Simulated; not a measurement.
Entries from a set of simulations; values are calculated unless marked as measured.

**Simulated STM of 1T-CdClBr, 2 layers, AA**

The cell holds 6 atoms: 2 Br, 2 Cd and 2 Cl. Its edges and angles: a = 3.919 Å, b = 3.919 Å, c = 26.138 Å, α = 90.0°, β = 90.0°, γ = 120.0°. Vacuum lies along c.

```
method                                                              : plane-wave DFT, r2SCAN-D4, built-in PAW; Tersoff-Hamann images (and 1 further level or step)
program                                                             : unnamed code
settings of one run                                                 : cutoff 500 eV, 18×18×1 k-mesh, smearing width 0.05 eV, surface 1T-CdClBr, 2 layers, AA, biases (-0.8, -2, -3, 0.8, 2, 3) V, heights (2.5, 4) Å
cost                                                                : 4 runs, 4.1 min in all on 4 threads of Arm Neoverse V2, shared host (the runs of this entry)
notes                                                               : The program’s warnings: xc potential rough in thin density. Spin-orbit coupling is left out, which matters for the bands of elements this heavy.
ionisation energy, upper face                                       : 7.77 eV
filled states, sample bias -2 V, setpoint the mean density at 2.5 Å : corrugation 0.60 Å, highest 0.9 Å off the nearest upper atom (Cl)
filled states, sample bias -2 V, setpoint the mean density at 4 Å   : corrugation 0.090 Å, highest 1.1 Å off the nearest upper atom (Cl)
filled states, sample bias -3 V, setpoint the mean density at 2.5 Å : corrugation 0.83 Å, highest over Cl
filled states, sample bias -3 V, setpoint the mean density at 4 Å   : corrugation 0.37 Å, highest over Cl
empty states, sample bias +2 V, setpoint the mean density at 2.5 Å  : corrugation 0.15 Å, highest over Cl
empty states, sample bias +2 V, setpoint the mean density at 4 Å    : corrugation 0.034 Å, highest over Cl
empty states, sample bias +3 V, setpoint the mean density at 2.5 Å  : corrugation 0.17 Å, highest over Cl
empty states, sample bias +3 V, setpoint the mean density at 4 Å    : corrugation 0.063 Å, highest over Cl
```

The bright spots lie over a point to the side of Cl or, by bias and height, over a site between the upper atoms or, by bias and height, over Cl in the filled states and over Cl in the empty states, with corrugations from 0.034 to 0.83 Å. Between 3 and 5 Å the density falls as exp(−2κz) with κ from 0.97 to 1.62 Å⁻¹, so the current drops by a factor of 6.9 to 25 per ångström.

[Logs are printed without paths, hosts, clocks, repeated set-up lines and the standing remarks that a program may print on its own settings, such as how far it seeks lower states.]

[Hosts, paths, dates, database ids (printed as entryN), source tags and the programs' standing remarks are cut or masked in the printed files.]
